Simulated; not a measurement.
## Mg3SiO (built on the sites of a database entry of Ca3SnO), mode at q = (-0.5, -0.5, -0.5) of 52.4i cm⁻¹, pattern of space group no. 140: energy from the parent against largest atomic shift, fitted and tested on a withheld row

System: Mg3SiO (built on the sites of a database entry of Ca3SnO), mode at q = (-0.5, -0.5, -0.5) of 52.4i cm⁻¹, pattern of space group no. 140, 6 Mg, 2 Si and 2 O in the cell. Cell as run: a = 5.970, b = 5.970, c = 5.970 Å, angles 90.0, 60.0, 60.0°, 10 atoms. From the study “What Mg3SiO (built on the sites of a database entry of Ca3SnO) distorts into”.

Method: DFT PBE, scalar-relativistic, plane waves, norm-conserving pseudopotentials. Settings shared by all rows: cutoff 1240 eV, 8×8×8 k-mesh, Methfessel-Paxton occupations, smearing width 0.2 eV. Of the 4 patterns followed to their end from this parent, this one ends 0.632 meV/atom above the lowest, P4/mbm. Another end point lies within 1 meV/atom; how such a difference moves with mesh and cutoff was not tested. Each path keeps the symmetry of its pattern, so a lower phase may lie along a pattern not tried. The starting cell was built on a prototype and not taken from a measurement, so the phase need not exist.

The table, with one value held back:

```tsv
largest atomic shift (Å)	energy from the parent (meV/atom)
0	0.000
0.04	-0.077
0.08	-0.295
0.14	?
0.22	-1.499
0.32	-1.116
0.45	5.689
```

Fit the rows given and predict the energy from the parent at largest atomic shift = 0.14 Å.

**Law.** Measured from the parent, where it is zero, the energy is expanded in even powers of the amplitude, as for a mode whose two signs are alike. In symbols, E = c2 u² + c4 u⁴ + c6 u⁶, with energy from the parent in meV/atom.

**Fit.** Least squares on 5 rows gives c2 = -48.3888, c4 = 354.275 and c6 = 115.637.

```tsv
largest atomic shift (Å)	computed	fit	computed − fit
0.04	-0.077	-0.0765	-0.0005
0.08	-0.295	-0.2951	0.0001
0.22	-1.499	-1.4990	0.0000
0.32	-1.116	-1.1160	0.0000
0.45	5.689	5.6890	0.0000
```

The quadratic term is negative, so the parent is unstable along this mode; the fit's minimum lies at u = 0.257 Å, 1.62 meV/atom down.

**Prediction.** At largest atomic shift = 0.14 Å the law predicts -0.8115 meV/atom. The computed value is -0.812 meV/atom, within one unit of its last digit of the prediction. The row lies between fitted rows, so this is an interpolation. The miss is of the size of the rounding of the printed values.

Wall times in the study that this comes from, which may hold more runs than are used here (PBE, Mg3SiO, cutoff 1240 eV), all on 8 threads of AMD EPYC 9R14 (Zen 4), shared host:

| run | atoms | k-mesh | q-mesh | runs | wall time |
| --- | --- | --- | --- | --- | --- |
| SCF | 5 | 4×4×4 | – | 1 | 0.52 s |
| cell relaxation | 5 | 6×6×6 | – | 1 | 3.5 s |
| cell relaxation | 5 | 8×8×8 | – | 3 | 3.6 to 3.8 s each |
| DFPT phonons | 5 | 8×8×8 | – | 1 | 32 s |
| DFPT phonons | 5 | 8×8×8 | 4×4×4 | 1 | 12 min |
| SCF | 10 | 8×6×6 | – | 8 | 5.8 to 8.1 s each |
| cell relaxation | 10 | 8×6×6 | – | 1 | 30 s |
| SCF | 10 | 8×8×8 | – | 7 | 3.7 to 8.2 s each |

[Logs are printed without paths, hosts, clocks, repeated set-up lines and the standing remarks that a program may print on its own settings, such as how far it seeks lower states.]

[Hosts, paths, dates, database ids (printed as entryN), source tags and the programs' standing remarks are cut or masked in the printed files.]
